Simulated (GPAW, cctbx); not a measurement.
## CaCl2: deformation density and structure factors from DFT

Question: by how much does bonding change the X-ray structure factors of CaCl2, how firmly does DFT give the change, and what does a routine refinement make of it?

The structure was built from the rutile structure type, with a starting volume within about 10 % of a database entry's, and then relaxed; it need not be the stable form. All numbers below are calculated.

### 1. Relax the structure

The density hangs on the geometry, so cell and atoms are relaxed first, with the symmetry held. The cutoff is set higher than for the density because stress converges slowly with plane waves.

Settings: GPAW 26.7.0, PBE, 570 eV, 4×3×3 k-points (along the axes of the calculation cell), Fermi–Dirac width 0.05 eV, BFGS to 0.03 eV/Å.

```text
cell
1.0
     0.000000000    0.000000000    4.106863079
     6.222519816    0.000000000    0.000000000
     0.000000000    6.222519816    0.000000000
Ca Cl
2 4
Direct
0.000000000 0.000000000 0.000000000
0.500000000 0.500000000 0.500000000
0.000000000 0.304000000 0.304000000
0.000000000 0.696000000 0.696000000
0.500000000 0.196000000 0.804000000
0.500000000 0.804000000 0.196000000
```

```console
$ OMP_NUM_THREADS=1 mpirun -n 4 gpaw python run.py > gpaw.log
```

```text
BFGS:    0      -25.556274        0.666351
BFGS:    1      -25.574634        0.622190
BFGS:    2      -25.730396        0.130372
BFGS:    3      -25.735074        0.127353
...
BFGS:    7      -25.744506        0.049775
BFGS:    8      -25.744426        0.036739
BFGS:    9      -25.744359        0.027064
cell  4.2265 6.4304 6.4304  90.00 90.00 90.00
volume 174.768 A^3, largest force 0.011 eV/A, largest stress 0.15 GPa
```

After 9 steps the volume has changed by +9.9 % and the energy by -0.188 eV; the largest stress left is 0.15 GPa. It took 35 s on 4 cores of AMD EPYC 9B45 (Zen 5) (shared host), peak memory 1 GiB.

Relaxed structure: P4_2/mnm (no. 136), a = 6.4304 Å, b = 6.4304 Å, c = 4.2265 Å, α = 90.00°, β = 90.00°, γ = 90.00°.

```
atom  mult.       x       y  z
 Ca1      2       0       0  0
 Cl1      4  0.3044  0.3044  0
```

### 2. The all-electron density

X-rays see the whole electron density, so the PAW density is rebuilt with its core regions. Subtracting spherical free atoms from the same code cancels the cores and leaves the deformation density Δρ, the part due to bonding.

Settings: PBE, 450 eV, 5×3×3 k-points (along the axes of the calculation cell), Fermi–Dirac width 0.05 eV; primitive cell of 6 atoms.

```console
$ OMP_NUM_THREADS=1 mpirun -n 4 gpaw python run.py > gpaw.log
```

```text
|iter:   1|       0s |  -25.717808 | -0.09 |       |
|iter:   2|       0s |  -25.756450 | -1.62 | -1.25 |
|iter:   3|       0s |  -25.728564 | -1.38 | -1.28 |
...
|iter:   7|       1s |  -25.663260c| -5.59 | -3.25 |
|iter:   8|       1s |  -25.663261c| -6.82 | -3.96 |
|iter:   9|       1s |  -25.663261c| -7.64c| -4.80c|
```

```text
grid (42, 64, 64)  electrons 108.000  moved by bonding 1.282 e
deformation density beyond 0.5 A of the nuclei: max 0.083, min -0.040 e/A^3
atom        x       y       z   Voronoi charge  moment
Ca1    0.0000  0.0000  0.0000      0.218       0.00
Ca2    0.5000  0.5000  0.5000      0.218       0.00
Cl3    0.0000  0.3044  0.3044     -0.109       0.00
Cl4    0.0000  0.6956  0.6956     -0.109       0.00
Cl5    0.5000  0.1956  0.8044     -0.109       0.00
Cl6    0.5000  0.8044  0.1956     -0.109       0.00
mean inner potential of superposed free atoms 10.459 V
total magnetic moment 0.000 muB
```

Deformation density in a plane through the shortest contact of the Ca atom at the origin, in 0.01 e/Å³ (clipped at ±99); x from -1.6 to 4.4 Å, y from 2.4 down to -2.4 Å:

```text
  4   5  -4   .   0   2   0  -1  -1  -2  -2  -2  -3  -2   4   .
  1   2   3   6   7   3   0  -1  -1  -1  -2  -2  -3  -2   3   .
 -1   0   3   6   5   1  -1  -2  -1  -1  -1  -1  -1   0   4   4
 -1  -1   0   1   1  -1  -3  -2  -1   0   1   2   3   2   1   0
  0  -2  -2   1   4   0  -2  -2   1   2   2   3   7   5   1  -2
  3   0   0   3   .   3   1   0   4   6  -1   .   3   6   2  -1
  5   2   4   .   .   .   4   2   5   8   .   .   .   2   1  -1
  4   0   1   4   .   3   0   0   3   5  -3   .   1   2   1  -1
  1  -2  -2   0   4   1  -2  -2   0   2   4   7   7   3   0  -1
 -1  -2  -3  -1   1   2   0  -1  -1   0   2   5   4   1  -1  -2
 -1  -2  -1   1   5   6   3   1  -1  -2  -1   1   1  -1  -3  -2
 -1  -1   0   2   7   7   3   2   1  -1  -2   1   6   2  -2  -2
 -1  -1   0   2   0   .   .   4   4   1   1   3   .  -1   3   1
```

Atoms in or within 0.15 Å of the plane: Ca (0.0, 0.0), Cl (2.8, 0.0) Å. Dots mark points within about 0.45 Å of a nucleus; large values next to them are atomic features.

Cl gains most (-0.11 e) and Ca loses most (+0.22 e), as electronegativity suggests. Such charges fall far short of formal ones, since overlapping free atoms already put density on their neighbours. Along the shortest contact from the Ca atom at the map's origin, Ca–Cl at 2.76 Å, Δρ is +0.03 e/Å³ at the midpoint and highest, +0.08, 1.90 Å from Ca (points within 0.5 Å of a nucleus left out): little piles up between the atoms, as in an ionic contact (the run has a band gap). Point values carry grid noise of about 0.01 e/Å³. The run needed 9 iterations, 5.5 s.

### 3. From the density to structure factors

The Fourier components of Δρ, added to those of the free atoms, give the static X-ray structure factors; the Mott–Bethe relation turns them into the Fourier components V of the potential that fast electrons feel.

```text
static structure factors of the conventional cell: F in electrons, V (Mott-Bethe) in volts
   h  k  l      d  |F| table  |F| free   |F| DFT   change   |V| free  |V| DFT  change %
   1  1  0  4.5470    40.675    40.778    40.960    0.181     3.716    3.618     -2.6
   1  0  1  3.5319    13.356    13.400    13.251   -0.150     1.249    1.298      3.9
   2  0  0  3.2152    10.484    10.477    10.757    0.281     0.613    0.537    -12.4
   1  1  1  3.0957    46.918    46.949    47.588    0.638     3.373    3.212     -4.8
   2  1  0  2.8758    30.474    30.502    30.870    0.368     2.157    2.078     -3.7
   2  1  1  2.3776    40.190    40.209    40.413    0.204     2.588    2.558     -1.2
   2  2  0  2.2735    54.985    55.032    55.268    0.236     3.507    3.475     -0.9
   0  0  2  2.1132    70.504    70.589    70.616    0.027     4.382    4.379     -0.1
   3  1  0  2.0335    13.845    13.825    13.817   -0.008     0.727    0.728      0.1
   2  2  1  2.0022    16.964    16.998    17.106    0.108     1.062    1.051     -1.1
   1  1  2  1.9164    30.017    30.034    30.060    0.026     1.695    1.692     -0.1
   3  0  1  1.9117    60.755    60.835    60.794   -0.041     3.573    3.577      0.1
   3  1  1  1.8324    19.793    19.834    19.761   -0.074     1.183    1.189      0.5
   3  2  0  1.7835    13.056    13.084    12.862   -0.222     0.768    0.787      2.4
```

The largest X-ray change is +0.64 e on 111, 1.4 % of |F|. For electrons V goes as (Z − F)/g², so a change of F counts against Z − F, which is small at low angle and wherever the atoms' terms cancel: |V| of 200 moves by -12.4 % (0.61 to 0.54 V) against +2.7 % in |F|. The last three rows still change by up to 0.22 e; the table stops while the angles are still low. The tabulated Hartree–Fock atoms differ from the free DFT atoms by up to 0.10 e, so the choice of reference atom matters too.

### 4. Convergence

Cutoff and k-mesh: one is changed at a time, to find what the result needs.

```
         run  ΔF 111 (e)  ΔF 210 (e)  ΔF 200 (e)  q(Cl) (e)  moved (e)   time
450 eV 5×3×3      +0.638      +0.368      +0.281     -0.109      1.282  5.5 s
250 eV 5×3×3      +0.638      +0.367      +0.294     -0.110      1.223  4.1 s
350 eV 5×3×3      +0.637      +0.367      +0.281     -0.112      1.263  4.9 s
750 eV 5×3×3      +0.639      +0.368      +0.282     -0.109      1.287  9.1 s
450 eV 2×1×1      +0.651      +0.371      +0.289     -0.114      1.298  3.8 s
450 eV 3×2×2      +0.639      +0.368      +0.281     -0.109      1.283  4.5 s
```

Within 0.01 e of the base on all three: 450 eV 3×2×2, 350 eV 5×3×3 and 750 eV 5×3×3. The largest error, 0.013 e, comes with 450 eV 2×1×1. Times are from shared hosts.

### 5. Refining ordinary atoms against data with bonding

Routine crystallography fits spherical atoms. To see the bias, intensities are simulated from tabulated atoms plus the DFT change ΔF, so that bonding alone can misfit (5500 reflections of the full sphere, merged to the counts below, to 0.5 Å, 0.5 % proportional noise plus counting noise, assumed isotropic U as listed, Δρ smeared by the mean U) and refined with cctbx over different ranges.

```
                    range  data      R1  GooF  U Ca1 (true 0.0093)  U Cl1 (true 0.0098)  largest shift (Å)  Δρ max, min (e/Å³)
                 all data   431  0.0042  1.24               0.0093               0.0098             0.0000         0.11, -0.08
 low resolution, d > 0.84    99  0.0040  1.88               0.0094               0.0099             0.0000         0.07, -0.04
     high order, d < 0.75   293  0.0046  0.95               0.0093               0.0098             0.0000         0.05, -0.06
occupancies free, d > 0.7   167  0.0038  1.57               0.0094               0.0098             0.0000         0.09, -0.05
```

With all data GooF is 1.24, diluted by the many high-angle data; the misfit shows at low resolution; the top residual peak lies 0.85 Å from Cl and 1.92 Å from Ca. No U is off by more than 3 s.u. at low resolution. With Ca1 held at 1 and the scale free, the other occupancies refine to Cl1 0.998(0.001), within three s.u. of full.

### 6. Answer

Bonding moves 1.28 e in the primitive cell of CaCl2 and changes the structure factors of the conventional cell in the table above by at most 0.64 e (111, 1.4 %), and among reflections above 2 % of the strongest by up to 2.7 % (200). The shortest bond, Ca–Cl, has Δρ = +0.03 e/Å³ at its midpoint, which with the charge transfer marks a mainly ionic contact. Within 0.01 e of the base on all three: 450 eV 3×2×2, 350 eV 5×3×3 and 750 eV 5×3×3. The largest error, 0.013 e, comes with 450 eV 2×1×1. With all data GooF is 1.24, diluted by the many high-angle data. Limits: static density, frozen cores, no spin–orbit coupling.

[Outputs are excerpts: Python notices, other lines and further rows are left out; steps that failed or that the build refused (PBEsol, TPSS) are not shown.]

[Logs are printed without paths, hosts, clocks, repeated set-up lines and the standing remarks that a program may print on its own settings, such as how far it seeks lower states.]
